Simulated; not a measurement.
# Glassy 71SiO2-29BaO (mol %) (65 atoms): geometry optimisation, part 2 of 2

Aim: bring glassy 71SiO2-29BaO (mol %) (65 atoms) to a nearby minimum of the energy and see what moves.

Kohn-Sham DFT, PBE, PAW (set soft_1), plane waves.

The cell: 17 Si, 7 Ba and 41 O. The quench rate of 100 K/ps far exceeds what a furnace or splat quench reaches. The starting topology of bonds comes from the classical model. Sampling is at Γ alone, for a cell whose shortest periodic width is 10 Å. Spin–orbit coupling is left out.

So far. Step 3 (Relaxation): The relaxation changed the energy by -103 meV/atom, and atoms moved by 0.32 Å r.m.s., 0.81 Å at most.

## (4) Local order after relaxation

Bonds before and after, by the cutoffs listed below:

```tsv
pair	bonds before	bonds after	mean before (Å)	mean after (Å)	spread before (Å)	spread after (Å)
O-Si	68	68	1.615	1.640	0.055	0.033
```

Density 3.44 g/cm³, 15.54 Å³ an atom.

g(r), total and by pair (bins of 0.2 Å):

```tsv
r (Å)	total	O-O	O-Si	O-Ba	Si-Si	Si-Ba	Ba-Ba
1.50	0.61	0.00	1.86	0.00	0.00	0.00	0.00
1.70	4.21	0.00	12.72	0.00	0.00	0.00	0.00
1.90	0.00	0.00	0.00	0.00	0.00	0.00	0.00
2.10	0.00	0.00	0.00	0.00	0.00	0.00	0.00
2.30	0.00	0.00	0.00	0.00	0.00	0.00	0.00
2.50	0.58	0.88	0.00	1.75	0.00	0.00	0.00
2.70	2.91	5.85	0.00	4.27	0.00	0.00	0.00
2.90	0.51	0.46	0.00	0.97	2.88	0.00	0.00
3.10	0.61	0.50	0.18	0.87	3.23	0.34	0.00
3.30	0.92	0.78	0.99	0.90	1.84	0.61	0.00
3.50	1.00	0.98	1.23	0.24	0.00	3.04	0.00
3.70	1.05	0.84	1.27	0.92	0.21	2.73	0.00
3.90	0.92	0.47	1.41	0.36	0.36	3.09	2.08
4.10	1.28	0.71	1.98	1.33	0.96	1.02	3.93
4.30	1.00	0.70	1.48	0.67	0.90	0.93	2.64
4.50	0.87	0.94	0.88	1.04	0.69	0.32	0.00
4.70	0.88	0.94	0.70	1.07	1.25	0.61	0.72
4.90	1.35	1.77	0.76	1.98	1.27	0.43	0.67
```

Bonds by pair of elements; cutoffs follow the first minimum of g(r), held within bounds set by covalent radii, and pairs that aren't listed don't count as bonded:

```tsv
pair A-B	cutoff (Å)	bonds	mean length (Å)	spread (Å)	shortest (Å)	B about A	A about B
O-Si	2.12	68	1.64	0.033	1.56	1.66	4
O-Ba	3.29	45	2.79	0.223	2.43	1.10	6.43
```

The cutoff for O-Ba falls short of the minimum of g(r), so counts run low and odd coordinations can be artefacts.

How many atoms have how many bonded neighbours:

```tsv
element	mean	2	3	4	5	6	7	8
Ba	6.43	0	0	0	2	2	1	2
O	2.76	14	23	4	0	0	0	0
Si	4	0	0	17	0	0	0	0
```

Bond angles, per cent of each kind in bins of 5°:

```tsv
angle (°)	O-Ba-O	O-Si-O	Ba-O-Si	Si-O-Si	Ba-O-Ba
45–50	2.4	0.0	0.0	0.0	0.0
50–55	6.3	0.0	0.0	0.0	0.0
55–60	1.6	0.0	0.0	0.0	0.0
60–65	0.8	0.0	0.0	0.0	0.0
65–70	5.5	0.0	0.0	0.0	0.0
70–75	7.1	0.0	0.0	0.0	0.0
75–80	7.9	0.0	0.0	0.0	0.0
80–85	8.7	0.0	1.6	0.0	0.0
85–90	4.7	0.0	6.6	0.0	10.5
90–95	3.1	0.0	14.8	0.0	15.8
95–100	7.1	1.0	6.6	0.0	26.3
100–105	5.5	16.7	14.8	0.0	15.8
105–110	6.3	37.3	13.1	0.0	15.8
110–115	2.4	33.3	4.9	0.0	0.0
115–120	4.7	9.8	4.9	0.0	0.0
120–125	2.4	2.0	8.2	18.5	5.3
125–130	1.6	0.0	4.9	14.8	0.0
130–135	2.4	0.0	8.2	18.5	5.3
135–140	7.1	0.0	0.0	11.1	0.0
140–145	1.6	0.0	8.2	3.7	0.0
145–150	1.6	0.0	0.0	3.7	0.0
150–155	3.9	0.0	0.0	11.1	0.0
155–160	0.8	0.0	3.3	7.4	5.3
160–165	2.4	0.0	0.0	3.7	0.0
165–170	1.6	0.0	0.0	7.4	0.0
170–175	0.8	0.0	0.0	0.0	0.0
```

Bond angles (no mean is given where the spread exceeds 20°):

```tsv
angle	count	mean (°)	spread (°)
O-Ba-O	127	-	-
O-Si-O	102	109	4.6
Ba-O-Si	61	112	18.3
Si-O-Si	27	140	14.3
Ba-O-Ba	19	105	16.1
```

Oxygen atoms by the number of network formers (Si, P, Ge, B, Al, As, Ga) bound to them:

```tsv
network formers bound to O	O atoms	per cent
0	0	0
1	14	34.1
2	27	65.9
```

Network units: each former by its oxygen neighbours and how many of them bridge to another former:

```tsv
former	O neighbours	bridging O	atoms
Si	4	2	3
Si	4	3	8
Si	4	4	6
```

Bond length by coordination (bonds to H left out):

```tsv
element	coordination	atoms	mean bond length (Å)
Ba	5	2	2.68
Ba	6	2	2.74
Ba	7	1	2.77
Ba	8	2	2.90
O	2	14	1.70
O	3	23	2.17
O	4	4	2.46
```

Rings of the network by King's shortest-path rule, up to 12 atoms, one path for each pair of neighbours; H, halogens, alkali and alkaline-earth atoms are left out, and the last column divides by all other atoms, bonded or not:

```tsv
ring size (atoms)	rings	per network atom
8	2	0.034
10	3	0.052
12	3	0.052
```

First main peaks of g(r), for some of the pairs, lie near 2.7 Å (O-O), 1.6 Å (O-Si), 2.7 Å (O-Ba), 3.0 Å (Si-Si) and 4.0 Å (Ba-Ba). 66 % of the oxygens bridge two formers (Si) and 34 % are non-bridging. The commonest Si unit has 4 oxygens, 3 of them shared with other formers (8 of 17 atoms). Rings of 10 and 12 atoms are the most common (38 % each of those counted); sizes run from 8 to 12, where the search stops.

## (5) Single point at the relaxed geometry

The electronic structure is read at the final geometry, in a run of its own.

Input file input.yaml:

```yaml
crystal:
  lattice:
    - [10.03371, 0.0, 0.0]
    - [0.0, 10.03371, 0.0]
    - [0.0, 0.0, 10.03371]
  atoms:
    - { symbol: Si, position: [0.10482, 0.99796, 0.43277] }
    - { symbol: Si, position: [0.47767, 0.2072, 0.2996] }
    - { symbol: Si, position: [0.2411, 0.24632, 0.51896] }
    - { symbol: Si, position: [0.04849, 0.48416, 0.5425] }
    [... 55 atom lines left out ...]
    - { symbol: O, position: [0.78969, 0.44973, 0.2831] }
    - { symbol: O, position: [0.19758, 0.16102, 0.11395] }
    - { symbol: O, position: [0.75775, 0.96932, 0.28492] }
    - { symbol: O, position: [0.11523, 0.1497, 0.48799] }
    - { symbol: O, position: [0.70948, 0.34926, 0.05029] }
    - { symbol: O, position: [0.70284, 0.74794, 0.61251] }
kpoints:
  mp_grid: { grid: [1, 1, 1] }
hamiltonian:
  xc: pbe
  pseudopotentials: { kind: paw, paw: { folder: soft_1 } }
scf:
  occupations: { method: gaussian, width: 0.025 }
output:
  forces: true
  stress: true
  populations: true
  dos:
    method: { smearing: { sigma: 0.1 } }
    de: 0.1
    projected: { site_lists: { Ba: [Ba], O: [O], Si: [Si] } }
  eigenvalues: true
  write_density: true
  write_potential: true
  volumetric_format: npy
  elf: true
```

The run is started by

```bash
$ dft run input.yaml --threads 4 --pin off --max-ram 8192MiB --backend cpu --events-out ev --progress --plain --runs-dir out
```

Numbers of over 12 decimals in the logs are rounded to 6 here.

What it wrote:

```text
[...]
Crystal: 65 atoms, lattice volume = 1010.147 Å³
Basis set: ecut = 420 eV, 19837 PW (Γ), exchange–correlation on 144×144×144 points (8 copies of the dense FFT grid, shifted against one another)
Bands: 257, of which v1, the nominal top of the filled ones, is band 192 counted from 1 (191 counted from 0)
Symmetry: 1 space group operations
[...]
k-points: 1
[...]
SCF iter   1: F=—  HF=-75844.189066 eV  |F-HF|=—  |Δ(HF+E_count)|=         —  Δρ=8.13e-2  dr2=1.23e2  ethr=3.10e-3  ⟨swp⟩=9.0  Hψ=1345  notcnv=0  defer=53
[...]
SCF iter  13: F=-75803.113832 eV  HF=-75803.113832 eV  |F-HF|=2.72e-9  |Δ(HF+E_count)|=   2.20e-8  Δρ=2.57e-6  dr2=6.70e-8  ethr=2.60e-11  ⟨swp⟩=30.0  Hψ=3146  notcnv=0
SCF 1 converged in 13 iterations: F = -75803.113832 eV  dr2 = 6.70e-8
[...]
SCF converged after 13 iterations
Free energy (F): -75803.113832 eV
[...]
Internal energy: -75803.113832 eV  (E = F + TS)
E sigma→0 (E₀):  -75803.113832 eV
Fermi energy:    6.476182 eV
[...]
--- Forces (eV/Å), atoms counted from 1 ---
  atom   1  Si    -0.00163781     0.00135411     0.01578845
  atom   2  Si     0.01429641    -0.01206342     0.01791965
  atom   3  Si    -0.00898853    -0.00881939     0.01897040
  atom   4  Si     0.02821514    -0.00534043     0.01055859
  atom   5  Si     0.01323146     0.01487842     0.00060795
  atom   6  Si     0.00245886    -0.00001790    -0.01917821
  atom   7  Si    -0.01159980    -0.00661887    -0.00802150
  atom   8  Si     0.00917431     0.01821219     0.00650272
  atom   9  Si     0.02212803    -0.02294361    -0.00238782
  atom  10  Si     0.01484868    -0.02137972    -0.01720490
  atom  11  Si    -0.00220228    -0.00199896    -0.01416757
  atom  12  Si     0.01963425    -0.00008712    -0.02127233
  atom  13  Si    -0.02644259     0.02486879    -0.02271948
  atom  14  Si    -0.00019625    -0.01004900     0.01694257
[...]
atom  64  O     -0.00162305     0.02026376    -0.00638853
  atom  65  O     -0.00316285    -0.01042843    -0.00531139
  max |Σ_I F_I| component: 3.06e-5 eV/Å
--- Stress (GPa, compression-positive) ---
        2.144619       0.768102       0.642361
        0.768103       1.791447       0.487060
        0.642364       0.487055       0.337314
  P = ⅓ Tr σ = 1.4245 GPa (14.245 kbar)
--- Band table (eV) ---
[...]
--- Löwdin populations: 65 sites ---
  site symbol       q [e]
     0     Si      2.3280
     1     Si      2.4004
     2     Si      2.3296
[...]
64      O      7.0261
  spilling = 0.014157 (of n_electrons = 384.000000)
```

It took 13 s on 4 threads of Arm Neoverse V2, shared host; peak memory 1.2 GiB; 48 s of CPU time.

Read from the output:

```yaml
free_energy: -75803.1138 eV
free_energy_per_atom: -1166.2018 eV/atom
scf_cycles: 13
pressure: 1.424 GPa
r_m_s_force_component: 0.01043 eV/Å
longest_force: 0.04896 eV/Å
fermi_energy: 6.476 eV
spacing_of_highest_filled_and_lowest_empty_level: 3.988 eV
spilling_of_the_projection: 0.01416
```

Löwdin charges by element (they lack the spilled electrons, 0.084 e an atom on average):

```tsv
element	coordination	atoms	mean charge (e)	spread	least	most
Ba	all	7	1.85	0.0106	1.83	1.87
O	all	41	-0.854	0.103	-1.03	-0.750
Si	all	17	1.62	0.0511	1.51	1.69
```

States in the cell by windows of 1 eV, zero at the Fermi level; the larger projections on atomic orbitals stand beside the total:

```tsv
from (eV)	to (eV)	total	O p	Si p	Ba p
-18	-17	1.7	0.0	0.2	0.0
-17	-13	0.0	0.0	0.0	0.0
-13	-12	39.3	2.5	0.3	35.6
-12	-11	9.6	4.0	0.3	3.3
-11	-10	9.5	6.1	0.8	0.2
-10	-9	10.9	7.6	1.5	0.1
-9	-8	18.4	13.8	3.4	0.1
-8	-7	11.2	8.6	1.9	0.1
-7	-6	26.5	21.2	2.6	0.2
-6	-5	41.4	35.7	2.3	0.4
-5	-4	48.3	44.3	1.4	0.4
-4	-3	41.1	38.0	0.9	0.5
-3	-2	29.8	28.0	0.6	0.3
-2	-1	1.8	1.7	0.0	0.0
-1	1	0.0	0.0	0.0	0.0
1	2	0.6	0.0	0.0	0.0
2	3	1.4	0.0	0.0	0.0
3	4	16.5	0.8	1.8	0.0
4	5	31.6	1.8	5.0	0.0
```

Between -26 and -18 eV lie 80 more states.

The levels nearest the highest filled one (over half full), pooled over k-points and spins:

```tsv
level less the highest filled one (eV)	occupation
-0.513	2
-0.369	2
-0.247	2
-0.169	2
-0.157	2
0	2
3.99	0
5.29	0
5.38	0
5.52	0
5.62	0
5.67	0
```

Mean Löwdin charges: Ba +1.85, O -0.85, Si +1.62 e (they miss 1.4 % of the electrons, so they add up to more than the cell's charge).

The surroundings of Si10, picked at random, nearest first, numbered as they follow in the input and with coordinates relative to it.

```tsv
atom	x	y	z	distance (Å)	bonds	Löwdin charge (e)
Si10	0.00	0.00	0.00	0.00	4	1.61
O45	1.02	1.00	-0.74	1.61	3	-1.02
O64	-0.16	-1.39	-0.86	1.64	2	-0.77
O44	-1.45	0.75	0.25	1.65	2	-0.76
O60	0.64	-0.38	1.48	1.66	3	-0.78
Si7	1.91	-1.39	1.85	3.00	4	1.60
Si5	-1.86	2.23	0.83	3.02	4	1.66
Si11	0.00	-2.77	-1.72	3.26	4	1.60
O35	-1.32	-2.04	2.32	3.36	2	-0.93
Ba23	2.88	-0.45	-1.77	3.41	6	1.83
O47	3.14	-1.01	0.92	3.42	3	-0.99
Ba18	2.17	2.46	1.02	3.44	8	1.85
```

The column of bonds counts only the pairs O-Si within 2.12 Å, O-Ba within 3.29 Å; other neighbours, such as metal atoms beside each other in a compound, aren't counted, and periodic images can show an atom twice.

## (6) What came out

```json
{
 "energy change in the relaxation": "-103 meV/atom",
 "r.m.s. displacement": "0.3155 Å",
 "largest displacement": "0.8135 Å",
 "free energy per atom": "-1166.2018 eV/atom",
 "pressure": "1.424 GPa",
 "r.m.s. force component": "0.01043 eV/Å",
 "gap (highest filled to lowest empty level)": "3.988 eV",
 "wall time of the 3 DFT runs": "78 s"
}
```

Relaxation lowers the energy by 103 meV/atom and moves atoms by 0.32 Å r.m.s.; the r.m.s. force component goes from 1.3 to 0.010 eV/Å. From the first step to the last the energy fell by 6.693 eV, and the largest move was 0.81 Å (Ba24). The O-Si bonds go from 1.615 Å (spread 0.055) to 1.640 Å (spread 0.033). 66 % of the oxygens bridge two formers (Si) and 34 % are non-bridging. Between filled and empty levels lie 3.99 eV (at Γ alone); a semilocal functional tends to put such gaps too low. In a disordered cell it changes from sample to sample, and tail or defect levels can set it.

What to keep in mind: The starting topology of bonds comes from the classical model; in DFT atoms moved by 0.32 Å r.m.s.

[Logs are printed without paths, hosts, clocks, repeated set-up lines and the standing remarks that a program may print on its own settings, such as how far it seeks lower states.]

[Hosts, paths, dates, database ids (printed as entryN), source tags and the programs' standing remarks are cut or masked in the printed files.]
